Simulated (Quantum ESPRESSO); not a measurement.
# Band extrema and thermoelectric coefficients of AlGa3As4 (ordered alloy, x = 0.75, cubic ordering, run in its primitive cell, cell built by hand), part 4 of 7

Aim: where do the bands of AlGa3As4 (ordered alloy, x = 0.75, cubic ordering, run in its primitive cell, cell built by hand) have their extrema, how heavy are electrons and holes, and what Seebeck coefficient follows?

Quantum ESPRESSO 7.5; DFT PBEsol, scalar-relativistic, plane waves, GBRV ultrasoft pseudopotentials.

So far, gap on the ground-state mesh (eV): step 2 (a first look on a coarse mesh) 0.780; step 3 (relaxing cell and atoms, occupations fixed, SCF threshold …) 0.756. The relaxed cell has a = 5.662 Å (conventional setting).

The structure was built from a prototype and need not be the compound's stable phase.

## Step 5: Band mesh and path

A mesh of 10×10×10 points at fixed density shows where the extrema lie and feeds the interpolation.

Input file nscf.in:

```
&CONTROL
  verbosity = 'high'
  calculation = 'nscf'
  prefix      = 'x'
  outdir      = './tmp'
  pseudo_dir  = './pseudo'
/
&SYSTEM
  nbnd = 54
  ibrav       = 0
  nat         = 8
  ntyp        = 3
  ecutwfc     = 45.0
  ecutrho     = 270.0
  occupations = 'fixed'
/
&ELECTRONS
  diago_full_acc = .true.
  diago_thr_init = 1.0d-9
  conv_thr         = 1.0d-12
  mixing_beta      = 0.7
  electron_maxstep = 100
/
ATOMIC_SPECIES
 Ga     69.7230  Ga.upf
 Al     26.9815  Al.upf
 As     74.9216  As.upf
CELL_PARAMETERS angstrom
     5.661932921    0.000000000    0.000000000
     0.000000000    5.661932921    0.000000000
     0.000000000    0.000000000    5.661932921
ATOMIC_POSITIONS crystal
 Ga     0.000000000   0.000000000   0.500000000
 Ga     0.000000000   0.500000000   0.000000000
 Ga     0.500000000   0.000000000   0.000000000
 Al     0.500000000   0.500000000   0.500000000
 As     0.250099473   0.250099473   0.749900527
 As     0.250099473   0.749900527   0.250099473
 As     0.749900527   0.250099473   0.250099473
 As     0.749900527   0.749900527   0.749900527
K_POINTS automatic
 10 10 10 0 0 0
```

On the command line:

```bash
$ OMP_NUM_THREADS=1 mpirun -n 4 pw.x -nk 4 -in nscf.in > nscf.out
```

The program printed:

```text
[banner, memory and clock lines left out]
Program PWSCF v.7.5

     Atomic positions and unit cell read from directory:
     ./tmp/x.save/

     Message from routine setup:
     using ibrav=0 with symmetry is DISCOURAGED, use correct ibrav instead

     G-vector sticks info

     bravais-lattice index     =            0
     lattice parameter (alat)  =      10.6995  a.u.
     unit-cell volume          =    1224.8722 (a.u.)^3
     number of atoms/cell      =            8
     number of atomic types    =            3
     number of electrons       =        80.00
     number of Kohn-Sham states=           54
     kinetic-energy cutoff     =      45.0000  Ry
     charge density cutoff     =     270.0000  Ry
     Exchange-correlation= SLA  PW   PSX  PSC
                           (   1   4  10   8   0   0   0)

     celldm(1)=  10.699503  celldm(2)=   0.000000  celldm(3)=   0.000000
     celldm(4)=   0.000000  celldm(5)=   0.000000  celldm(6)=   0.000000

     crystal axes: (cart. coord. in units of alat)
               a(1) = (   1.000000   0.000000   0.000000 )
               a(2) = (   0.000000   1.000000   0.000000 )
               a(3) = (   0.000000   0.000000   1.000000 )

     reciprocal axes: (cart. coord. in units 2 pi/alat)
               b(1) = (  1.000000  0.000000  0.000000 )
               b(2) = (  0.000000  1.000000  0.000000 )
               b(3) = (  0.000000  0.000000  1.000000 )

     PseudoPot. # 1 for Ga read from file:
     ./pseudo/Ga.upf
     Pseudo is Ultrasoft + core correction, Zval = 19.0
     Using radial grid of  871 points,  6 beta functions with:
                l(1) =   0
                l(2) =   0
                l(3) =   1
                l(4) =   1
                l(5) =   2
                l(6) =   2
     Q(r) pseudized with  8 coefficients,  rinner =    1.250   1.250   1.250
                                                       1.250   1.250

     PseudoPot. # 2 for Al read from file:
     ./pseudo/Al.upf
     Pseudo is Ultrasoft + core correction, Zval =  3.0
     Using radial grid of  893 points,  3 beta functions with:
                l(1) =   0
                l(2) =   1
                l(3) =   2
     Q(r) pseudized with  8 coefficients,  rinner =    0.900   0.900   0.900
                                                       0.900   0.900

     PseudoPot. # 3 for As read from file:
     ./pseudo/As.upf
     Pseudo is Ultrasoft + core correction, Zval =  5.0
     Using radial grid of  875 points,  6 beta functions with:
                l(1) =   0
                l(2) =   0
                l(3) =   1
                l(4) =   1
                l(5) =   2
                l(6) =   2
     Q(r) pseudized with  8 coefficients,  rinner =    1.300   1.300   1.300
                                                       1.300   1.300

     atomic species   valence    mass     pseudopotential
     Ga               19.00    69.72300     Ga( 1.00)
     Al                3.00    26.98150     Al( 1.00)
     As                5.00    74.92160     As( 1.00)

     24 Sym. Ops. (no inversion) found

   Cartesian axes

     site n.     atom                  positions (alat units)
         1        Ga     tau(   1) = (   0.0000000   0.0000000   0.5000000  )
         2        Ga     tau(   2) = (   0.0000000   0.5000000   0.0000000  )
         3        Ga     tau(   3) = (   0.5000000   0.0000000   0.0000000  )
         4        Al     tau(   4) = (   0.5000000   0.5000000   0.5000000  )
         5        As     tau(   5) = (   0.2500995   0.2500995   0.7499005  )
         6        As     tau(   6) = (   0.2500995   0.7499005   0.2500995  )
         7        As     tau(   7) = (   0.7499005   0.2500995   0.2500995  )
         8        As     tau(   8) = (   0.7499005   0.7499005   0.7499005  )

   Crystallographic axes

     site n.     atom                  positions (cryst. coord.)
         1        Ga     tau(   1) = (  0.0000000  0.0000000  0.5000000  )
         2        Ga     tau(   2) = (  0.0000000  0.5000000  0.0000000  )
         3        Ga     tau(   3) = (  0.5000000  0.0000000  0.0000000  )
         4        Al     tau(   4) = (  0.5000000  0.5000000  0.5000000  )
         5        As     tau(   5) = (  0.2500995  0.2500995  0.7499005  )
         6        As     tau(   6) = (  0.2500995  0.7499005  0.2500995  )
         7        As     tau(   7) = (  0.7499005  0.2500995  0.2500995  )
         8        As     tau(   8) = (  0.7499005  0.7499005  0.7499005  )

     number of k points=    56
                       cart. coord. in units 2pi/alat
        k(    1) = (   0.0000000   0.0000000   0.0000000), wk =   0.0020000
        k(    2) = (   0.0000000   0.0000000   0.1000000), wk =   0.0120000
        k(    3) = (   0.0000000   0.0000000   0.2000000), wk =   0.0120000
        k(    4) = (   0.0000000   0.0000000   0.3000000), wk =   0.0120000
        k(    5) = (   0.0000000   0.0000000   0.4000000), wk =   0.0120000
        k(    6) = (   0.0000000   0.0000000  -0.5000000), wk =   0.0060000
        [...]

                       cryst. coord.
        k(    1) = (   0.0000000   0.0000000   0.0000000), wk =   0.0020000
        k(    2) = (   0.0000000   0.0000000   0.1000000), wk =   0.0120000
        k(    3) = (   0.0000000   0.0000000   0.2000000), wk =   0.0120000
        k(    4) = (   0.0000000   0.0000000   0.3000000), wk =   0.0120000
        k(    5) = (   0.0000000   0.0000000   0.4000000), wk =   0.0120000
        k(    6) = (   0.0000000   0.0000000  -0.5000000), wk =   0.0060000
        [...]

     Dense  grid:    91911 G-vectors     FFT dimensions: (  60,  60,  60)

     Smooth grid:    49941 G-vectors     FFT dimensions: (  45,  45,  45)

     Dynamical RAM for                 wfc:       5.14 MB

     Dynamical RAM for     wfc (w. buffer):       5.14 MB

     Dynamical RAM for           str. fact:       4.21 MB

     Dynamical RAM for           local pot:       0.00 MB

     Dynamical RAM for          nlocal pot:      12.86 MB

     Dynamical RAM for                qrad:       3.96 MB

     Dynamical RAM for          rho,v,vnew:       9.15 MB

     Dynamical RAM for           G-vectors:       5.64 MB

     Dynamical RAM for          h,s,v(r/c):       0.53 MB

     Dynamical RAM for          <psi|beta>:       0.11 MB

     Dynamical RAM for                 psi:      10.29 MB

     Dynamical RAM for                hpsi:      10.29 MB

     Dynamical RAM for                spsi:      10.29 MB

     Dynamical RAM for      wfcinit/wfcrot:      10.36 MB

     Dynamical RAM for           addusdens:      67.67 MB

     The potential is recalculated from file :
     ./tmp/x.save/charge-density

     Starting wfcs are   56 randomized atomic wfcs

     Band Structure Calculation
     Davidson diagonalization with overlap

     Computing kpt #:     1  of    14 on this pool

     Computing kpt #:     2  of    14 on this pool
     c_bands:  1 eigenvalues not converged

     Computing kpt #:     3  of    14 on this pool

     Computing kpt #:     4  of    14 on this pool

     Computing kpt #:     5  of    14 on this pool

     Computing kpt #:     6  of    14 on this pool

     Computing kpt #:     7  of    14 on this pool

     Computing kpt #:     8  of    14 on this pool

     Computing kpt #:     9  of    14 on this pool

     Computing kpt #:    10  of    14 on this pool

     Computing kpt #:    11  of    14 on this pool

     Computing kpt #:    12  of    14 on this pool

     Computing kpt #:    13  of    14 on this pool

     Computing kpt #:    14  of    14 on this pool

     ethr =  1.00E-09,  avg # of iterations = 53.1

     End of band structure calculation

          k = 0.0000 0.0000 0.0000 (  6235 PWs)   bands (ev):

   -87.5111 -87.5111 -87.5111 -87.5107 -87.5107 -87.5107 -87.5095 -87.5095
   -87.5095  -8.1979  -8.1979  -8.1979  -8.1033  -8.1033  -8.1033  -8.0708
    -8.0708  -8.0708  -8.0656  -8.0560  -8.0560  -8.0340  -8.0340  -8.0287
    -6.0068  -3.6275  -3.6275  -3.6275  -0.2186  -0.2186   0.5374   3.9543
     3.9543   3.9543   3.9680   3.9680   3.9680   6.5076   6.5076   6.5076
     7.2635   7.8798   7.8798   7.8798   8.0101   8.0101   8.7980  10.3512
    10.3512  10.3512  14.2291  16.2668  16.2668  16.6457

          k = 0.0000 0.0000 0.1000 (  6247 PWs)   bands (ev):

   -87.5110 -87.5110 -87.5109 -87.5108 -87.5108 -87.5107 -87.5098 -87.5097
   -87.5097  -8.1971  -8.1971  -8.1968  -8.1056  -8.1031  -8.1031  -8.0722
    -8.0722  -8.0710  -8.0648  -8.0558  -8.0552  -8.0346  -8.0340  -8.0292
    -5.9690  -3.7379  -3.6226  -3.6226  -0.2012  -0.1080   0.6006   3.8446
     3.8720   3.8785   3.8785   4.0020   4.0020   5.9352   6.3898   6.3898
     7.7424   7.9387   8.0734   8.0734   8.1857   8.2228   8.9596  10.2067
    10.5215  10.5215  14.4556  15.7005  16.1940  16.2182

          k = 0.0000 0.0000 0.2000 (  6259 PWs)   bands (ev):

   -87.5110 -87.5110 -87.5110 -87.5109 -87.5108 -87.5108 -87.5099 -87.5097
   -87.5097  -8.1948  -8.1948  -8.1936  -8.1118  -8.1025  -8.1025  -8.0762
    -8.0762  -8.0715  -8.0626  -8.0554  -8.0530  -8.0363  -8.0340  -8.0307
    -5.8570  -4.0187  -3.6098  -3.6098  -0.1536   0.1236   0.8344   3.5845
[...]
10.9746  10.9746  14.6935  15.1098  15.1943  15.1943

          k = 0.0000 0.0000 0.3000 (  6271 PWs)   bands (ev):

[...]
3.3729   3.4815   3.4815   4.2849   4.3143   4.3143   5.6974   5.6974
     8.0108   8.9522   9.1859   9.3809   9.3809   9.5990   9.6004  10.1523
    11.6062  11.6062  13.9233  13.9808  13.9808  14.2033

     [... levels at further points cut ...]
          k =-0.5000-0.5000-0.5000 (  6152 PWs)   bands (ev):

   -87.5106 -87.5106 -87.5106 -87.5105 -87.5105 -87.5105 -87.5097 -87.5095
   -87.5095  -8.1990  -8.1661  -8.1661  -8.1661  -8.1008  -8.1008  -8.1008
    -8.0952  -8.0952  -8.0419  -8.0419  -8.0419  -8.0378  -8.0378  -8.0378
    -4.3750  -4.3750  -4.3750  -4.1500  -0.0282  -0.0282  -0.0282   0.5770
     5.4167   5.4167   5.4167   5.4583   5.4583   5.4984   5.4984   5.4984
     7.4889   7.4889   7.4889   8.4408  10.8845  10.8845  11.1564  11.1564
    11.1564  11.2100  11.2100  11.2100  14.0897  14.0897

     highest occupied, lowest unoccupied level (ev):     6.5076    7.2635

     XML data file, pseudopotentials, collected wavefunctions
```

Elapsed: 61 s, on 4 MPI ranks of Intel Xeon Platinum 8375C at 2.90GHz (Ice Lake), shared host; peak memory 0.14 GiB.

Numbers from this step:

```
gap on the band mesh : 0.7559 eV
```

(Continued in part 5 of 7.)

[Launcher and loader lines and one remark on files are left out of these logs.]

[Logs are printed without paths, hosts, clocks, repeated set-up lines and the standing remarks that a program may print on its own settings, such as how far it seeks lower states.]

[Hosts, paths, dates, database ids (printed as entryN), source tags and the programs' standing remarks are cut or masked in the printed files.]
